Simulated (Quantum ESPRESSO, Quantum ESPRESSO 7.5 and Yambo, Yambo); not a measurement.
**Converging GW for HfS2 (1T monolayer) in Yambo**

What does each rung of G0W0 on HfS2 (1T monolayer) buy?

Method: PBE and many-body steps on it, plane waves, in Quantum ESPRESSO 7.5 and Yambo 5.3.0.

### Step 1. The structure

The cell holds 3 atoms: 1 Hf and 2 S. Cell: a = 3.650 Å, b = 3.650 Å, c = 16.000 Å, α = 90.0°, β = 90.0°, γ = 120.0°. Vacuum lies along c.

The structure was relaxed with PBE. The runs that relaxed it are not among those shown. Spin-orbit coupling is left out unless a step names it.

### Step 2. Empty states on the mesh, 6×6×1 mesh, 257 bands

This step: Quantum ESPRESSO 7.5; DFT, PBE, plane waves, norm-conserving pseudopotentials.

The sums over transitions need many empty states on a uniform mesh; this step solves for them.

File pw.in:

```
&control
  calculation = 'nscf'
  prefix = 'x'
  outdir = 'o'
  pseudo_dir = 'pseudo'
/
&system
  ibrav = 0
  nat = 3
  ntyp = 2
  ecutwfc = 50.0
  nbnd = 257
  force_symmorphic = .true.
/
&electrons
  conv_thr = 1e-9
  electron_maxstep = 80
  diago_full_acc = .true.
  diago_thr_init = 5e-6
/
ATOMIC_SPECIES
  Hf 178.49 Hf.upf
  S 32.06 S.upf
CELL_PARAMETERS angstrom
  3.6503294303 -0.0000000001 0.0000000000
  -1.8251647151 3.1612780188 0.0000000000
  0.0000000000 0.0000000000 16.0000000000
ATOMIC_POSITIONS crystal
  Hf 0.0000000000 0.0000000000 0.5000000000
  S 0.3333333333 0.6666666667 0.5903235816
  S 0.6666666667 0.3333333333 0.4096764184
K_POINTS automatic
  6 6 1 0 0 0
```

Run with:

```
OMP_NUM_THREADS=1 mpirun -n 8 pw.x -nk 4 -in pw.in > pw.out
```

Output:

```text
Program PWSCF v.7.5 starts

     This program is part of the open-source Quantum ESPRESSO suite
     for quantum simulation of materials; please cite
         "P. Giannozzi et al., J. Phys.:Condens. Matter 21 395502 (2009);
         "P. Giannozzi et al., J. Phys.:Condens. Matter 29 465901 (2017);
         "P. Giannozzi et al., J. Chem. Phys. 152 154105 (2020);
     in publications or presentations arising from this work. More details at

     Atomic positions and unit cell read from directory:
     o/x.save/

     Message from routine setup:
[...]
67.6201

          k = 0.0000 0.3849 0.0000 (  7430 PWs)   bands (ev):

[...]
26.8068  27.5051  27.5761  27.7131  27.9135  28.4382  28.8741  29.1192
     [... 21 further rows ...]
    66.8913  67.1007  67.2109  67.4384  67.5382  67.7550  67.7821  68.0003
    68.2384

          k =-0.0000-0.5774 0.0000 (  7426 PWs)   bands (ev):

     [... further k-points ...]

     highest occupied, lowest unoccupied level (ev):    -1.4963   -0.1634

     XML data file, pseudopotentials, collected wavefunctions

=------------------------------------------------------------------------------=
   JOB DONE.
=------------------------------------------------------------------------------=
```

It took 20 s on 8 MPI ranks of Intel Xeon Platinum 8488C (Sapphire Rapids), shared host; peak memory 1.2 GiB; 2.6 min of CPU time.

Numbers from this step:

```yaml
gap: 1.333 eV
k_of_the_valence_top: 0, 0, 0
k_of_the_conduction_bottom: 0, -0.5, 0
least_direct_gap: 2.101 eV
k_points_computed: 7
lowest_point_of_the_top_converged_band_above_the_valence_top: 68.4268 eV
```

On this mesh the gap is 1.333 eV.

The density comes from a self-consistent run that is not shown.

### Step 3. Conversion and set-up

This step: Yambo 5.3.0; conversion and set-up on PBE, plane waves, norm-conserving pseudopotentials.

The states are converted to the many-body program's format and the q mesh is built.

Run with:

```
(cd o/x.save; p2y > p2y.log; mv SAVE ../..); yambo > setup.log
```

Output:

```text
 Yambo, version 5.3.0

 [02] CORE Variables Setup
 =========================

  [02.01] Unit cells
  ==================

  Cell kind             :  HCP
  Atoms in the cell     :  Hf  S
  number of Hf atoms    :  1
  number of S  atoms    :  2

  List of atomic masses
  Mass of Hf    :  178.4900
  Mass of S     :  32.06000

  List of atomic coordinates    : [cc]
  Hf1       :   0.00000   0.00000  15.11781  order 1
  S1       : -0.28192E-09   3.9826       17.849      order 2
  S2       :   3.44906   1.99132  12.38682  order 3

[...]
BZ  Q-points                                      :   36

 K/Q-points units:
 rlu = crystal or reduced units; cc = cartesian coordinates; iku = interal k-units

 Q [1]          [rlu]:  0.000000  0.000000  0.000000
 Q [2]          [rlu]:  0.35671E-17  0.16667       0.0000
 Q [3]          [rlu]:  0.71342E-17  0.33333       0.0000
 Q [4]          [rlu]: -0.10701E-16 -0.50000       0.0000
 Q [5]          [rlu]:  0.166667  0.166667  0.000000
 Q [6]          [rlu]:  0.166667  0.333333  0.000000
 Q [7]          [rlu]:  0.333333  0.333333  0.000000

  [03.01] X indexes
  =================

   [03.01.01] Sigma indexes
   ========================

 [06] Game Over & Game summary
```

### Step 4. 62 bands, 95.2 eV

G0W0 replaces the xc potential by the self-energy, built once from these orbitals. Only a window of levels is corrected, while the sums run over the empty bands that the input names.

This step: G0W0 on PBE, plane waves, norm-conserving pseudopotentials.

File gw1.in:

```
HF_and_locXC
gw0
dyson
ppa
em1d
rim_cut
rim_w
RandQpts= 3000000
RandGvec= 100 RL
CUTGeo= "slab z"
RandGvecW= 9 RL
EXXRLvcs= 50 Ry
VXCRLvcs= 200 Ry
Chimod= "HARTREE"
% BndsRnXp
 1 | 62 |
%
NGsBlkXp= 7 Ry
% LongDrXp
 1 | 1 | 0 |
%
% GbndRnge
 1 | 62 |
%
DysSolver= "n"
ExtendOut
PPAPntXp= 27.21138 eV
% QPkrange
 1 | 1 | 11 | 14 |
 4 | 4 | 11 | 14 |
%
```

Run with:

```
OMP_NUM_THREADS=1 mpirun -n 8 yambo -F gw1.in -J gw1 -C gw1 > gw1.log
```

Output:

```text
 Yambo, version 5.3.0

 [02] CORE Variables Setup
 =========================

  [... cell, symmetries and grids as in the set-up ...]

  [02.05] Energies & Occupations
  ==============================

  [X] === General ===
  [X] Electronic Temperature                        :  0.000000  0.000000 [eV K]
  [X] Bosonic    Temperature                        :  0.000000  0.000000 [eV K]
  [X] Finite Temperature mode                       : no
  [X] El. density                                   :  0.12999E+24 [cm-3]
  [X] Fermi Level                                   : -1.496263 [eV]

  [X] === Gaps and Widths ===
  [X] Conduction Band Min                           :  1.332887 [eV]
  [X] Valence Band Max                              :  0.000000 [eV]
  [X] Filled Bands                                  :  12
  [X] Empty Bands                                   :   13  257
  [X] Direct Gap                                    :  2.101184 [eV]
  [X] Direct Gap localized at k                     :  1
  [X] Indirect Gap                                  :  1.332887 [eV]
  [X] Indirect Gap between kpts                     :   1   4
  [X] Last valence band width                       :  1.727569 [eV]
  [X] 1st conduction band width                     :  1.477393 [eV]

 [03] Transferred momenta grid and indexing
 ==========================================

 IBZ Q-points                                      :   7
 BZ  Q-points                                      :   36

 K/Q-points units:
 rlu = crystal or reduced units; cc = cartesian coordinates; iku = interal k-units

 Q [1]          [rlu]:  0.000000  0.000000  0.000000
 Q [2]          [rlu]:  0.35671E-17  0.16667       0.0000
 Q [3]          [rlu]:  0.71342E-17  0.33333       0.0000
 Q [4]          [rlu]: -0.10701E-16 -0.50000       0.0000
 Q [5]          [rlu]:  0.166667  0.166667  0.000000
 Q [6]          [rlu]:  0.166667  0.333333  0.000000
 Q [7]          [rlu]:  0.333333  0.333333  0.000000

 [04] Coloumb potential Random Integration (RIM)
 ===============================================

 Performing RIM of v_slab

  [04.01] RIM initialization
  ==========================

  * Diagonal components only detected *

  8 x (sBL volume)        :  0.044240 [a.u.]
  sBZ random points       :  3000000
  Points outside the sBZ  :  24000829
  RL volume               :  0.199080 [a.u.]
  Integrated volume       :  0.199073 [a.u.]

  [04.02] RIM integrals
  =====================

  Gamma point sphere radius             :  0.041160 [a.u.]
  Points outside the sphere             :  2398884
  [Int_sBZ(q=0) 1/q^2]*(Vol_sBZ)^(-1/3) =:  7.559470
                                 should be <:  7.795600

  Summary of Coulomb integrals for non-metallic bands |Q|[au] RIM/Bare

  Q [1] 0.100000E-4 0.969710 * Q [2] 0.175294 1.032712
  Q [5] 0.303618 1.033713 * Q [3] 0.350588 1.028971
  Q [6] 0.463784 1.019050 * Q [4] 0.525882 1.015266
  Q [7] 0.607236 1.011534
  Non-periodic chartesian directions : none
  Optical renormalization            :  30.23562 [au]
  Polarizability dimension           : length

 [05] Coloumb potential CutOffslab
 =================================

 Cut directionsZ
 Slab Cutoff:Z
 Symmetry test passed : yes

 [WARNING] [Xp] User bands 1-62 break level degeneracy

 [06] Dipoles
 ============

  [06.01] Setup: observables and procedures
  =========================================

  [WARNING] [x,Vnl] slows the Dipoles computation. To neglect it rename the ns.kb_pp file

 [07] Dynamic Dielectric Matrix (PPA)
 ====================================

 [SLK-Inversion]  Pools        :  2
 [SLK-Inversion]  BLACS grid   :  2  2

 [WR./gw1//ndb.pp]---------------------------------------------------------------
  Brillouin Zone Q/K grids (IBZ/BZ)                :    7   36    7   36
  RL vectors                                       :   9439 [WF]
  Coulomb cutoff potential                         : slab z
  Electronic Temperature                           :  0.000000 [K]
  Bosonic    Temperature                           :  0.000000 [K]
[...]
X poles                                          :  100.0000 [o/o]
  RL vectors in the sum                            :   9439
  [r,Vnl] included                                 : yes
  Field direction                                  :  0.707107E-5  0.707107E-5   0.00000
  BZ energy Double Grid                            : no
  BZ energy DbGd points                            : 0
  BZ Q point size factor                           : -1.000000
  X Optical Averaged directions                    : none

 [08] Local Exchange-Correlation + Non-Local Fock
 ================================================

 [VXC] Plane waves :   59441
 [EXS] Plane waves :   7467

 QP @ state[ 1 ] K range:  1  1
 QP @ state[ 1 ] b range:  11  14
 QP @ state[ 2 ] K range:   4   4
 QP @ state[ 2 ] b range:  11  14

 [xc] Functional : Perdew, Burke & Ernzerhof(X)+Perdew, Burke & Ernzerhof(C)
 [xc] LIBXC used to calculate xc functional
  PP Number of Atomic Species                      :  2
  NLCC RL compoments                               :   59441
  PP Number of Atomic Species                      :  2
  NLCC RL compoments                               :   59441

 [xc] E_xc :  -10.51401 [Ha]
      E_xc :  -21.02801 [Ry]

  Local XC kind (lXC) : Perdew, Burke & Ernzerhof(X)+Perdew, Burke & Ernzerhof(C)
  Non-Local XC kind (nlXC) : Hartree-Fock

  Corrections @ K [1] :  [eV]
 <11|nlXC|11> = -16.01722 -0.73214E-17 <11|lXC|11> = -13.59105  0.000000
 <12|nlXC|12> = -16.01722 -0.73292E-17 <12|lXC|12> = -13.59105  0.000000
 <13|nlXC|13> = -7.920580  0.79912E-18 <13|lXC|13> = -13.30905  0.000000
 <14|nlXC|14> = -7.920568  0.69955E-18 <14|lXC|14> = -13.30905  0.000000

  Corrections @ K [4] :  [eV]
 <11|nlXC|11> = -15.81044 -0.70684E-17 <11|lXC|11> = -12.60746  0.94408E-16
 <12|nlXC|12> = -16.18597 -0.10485E-16 <12|lXC|12> = -13.17999  0.000000
 <13|nlXC|13> = -7.897367 -0.25532E-17 <13|lXC|13> = -12.36547  0.23602E-16
 <14|nlXC|14> = -7.929103 -0.15080E-17 <14|lXC|14> = -14.59207  0.18882E-15

 [09] Dyson equation: Newton solver
 ==================================

  [09.01] RIM-W interpolation
  ===========================

  [WARNING] RIM-W works only for 2D semiconductors with slab cutoff
  Found compatible q grid: 2D
  q_min[ 1 ]:  0.16667      0.26701E-11   0.0000     [rlu]
   0.166667  0.083333  0.000000 [iku]
  q_min[ 2 ]:  0.35671E-17  0.16667       0.0000     [rlu]
   0.52721E-11  0.16667       0.0000     [iku]
  G-vectors :   9
  G-vectors loaded:   63
  Number of interpolated frequencies:  2

  Evaluating coefficients q = 0
  Evaluating coefficients q = 0

  [09.02] RIM-W integrals
  =======================

  8 x (sBL volume)        :  0.044240 [a.u.]
  sBZ random points       :  3000000
  Points outside the sBZ  :  24000829
  RL volume               :  0.199080 [a.u.]
  Integrated volume       :  0.199073 [a.u.]

  [09.03] RIM integrals
  =====================

  Comparison between head Wc = W - v averages: < Wc > [au] RIM-W/RIM

   < -Wc [Q = 1] > 0.315904E-1 0.366061E-4 * < -Wc [Q = 2] > 0.004654 0.004468
   < -Wc [Q = 3] > 0.836214E-3 0.819415E-3 * < -Wc [Q = 4] > 0.285986E-3 0.283053E-3
   < -Wc [Q = 5] > 0.001217 0.001188 * < -Wc [Q = 6] > 0.402149E-3 0.397505E-3
   < -Wc [Q = 7] > 0.193269E-3 0.191997E-3

  Comparison between head Wc = W - v averages: < Wc > [au] RIM-W/RIM

   < -Wc [G = 1,G`=0] > 0.315904E-1 0.366061E-4 * < -Wc [G = 2,G`=0] >-0.002125 0.000000
   < -Wc [G = 3,G`=0] >-0.002125 0.000000 * < -Wc [G = 4,G`=0] > 0.520072E-4  0.00000
   < -Wc [G = 5,G`=0] > 0.520274E-4  0.00000 * < -Wc [G = 6,G`=0] > 0.112902E-3  0.00000
   < -Wc [G = 7,G`=0] > 0.112866E-3  0.00000 * < -Wc [G = 8,G`=0] >-0.334678E-4  0.00000
   < -Wc [G = 9,G`=0] >-0.334612E-4  0.00000

 [10] G0W0 (W PPA)
 =================

 [  GW  ] Bands range     :    1   62
 [GW/PPA] G damping       :  0.100000 [eV]

 QP @ state[ 1 ] K range:  1  1
 QP @ state[ 1 ] b range:  11  14
 QP @ state[ 2 ] K range:   4   4
 QP @ state[ 2 ] b range:  11  14

  Sc/G bands                                       :    1   62
  Sc/G damping                                     :  0.100000 ev
  Sc bands terminator                              : no
  Sx RL components                                 :   7467

  QP @ state[ 1 ] K range                          :  1  1
  QP @ state[ 1 ] b range                          :  11  14
  QP @ state[ 2 ] K range                          :   4   4
  QP @ state[ 2 ] b range                          :  11  14
  GF energies kind                                 : Perdew, Burke & Ernzerhof(X)+Perdew, Burke & Ernzerhof(C)
  GF WF`s kind                                     : Perdew, Burke & Ernzerhof(X)+Perdew, Burke & Ernzerhof(C)
  Xs energies kind                                 : Perdew, Burke & Ernzerhof(X)+Perdew, Burke & Ernzerhof(C)
  Xs WF`s kind                                     : Perdew, Burke & Ernzerhof(X)+Perdew, Burke & Ernzerhof(C)

 [14] Game Over & Game summary
```

This step gave:

```
G0W0 gap on the points computed              : 3.015 eV
starting gap on the mesh                     : 1.333 eV
k of the valence top                         : 0, 0, 0
k of the conduction bottom                   : 0, -0.5, 0
least direct G0W0 gap on the computed points : 4.058 eV
Z at the valence top                         : 0.7621
Z at the conduction bottom                   : 0.7770
```

The gap on the mesh goes from 1.33 eV to 3.01 eV, a correction of +1.68 eV.

(Continued in part 2 of 2.)

[Paths, hosts, dates, memory and timing lines, banners, echoed tables and standing remarks are left out of the program output.]

[Logs are printed without paths, hosts, clocks, repeated set-up lines and the standing remarks that a program may print on its own settings, such as how far it seeks lower states.]

[Runs of the session that timed out or met a known fault of the program may be left out.]

[Hosts, paths, dates, database ids (printed as entryN), source tags and the programs' standing remarks are cut or masked in the printed files.]
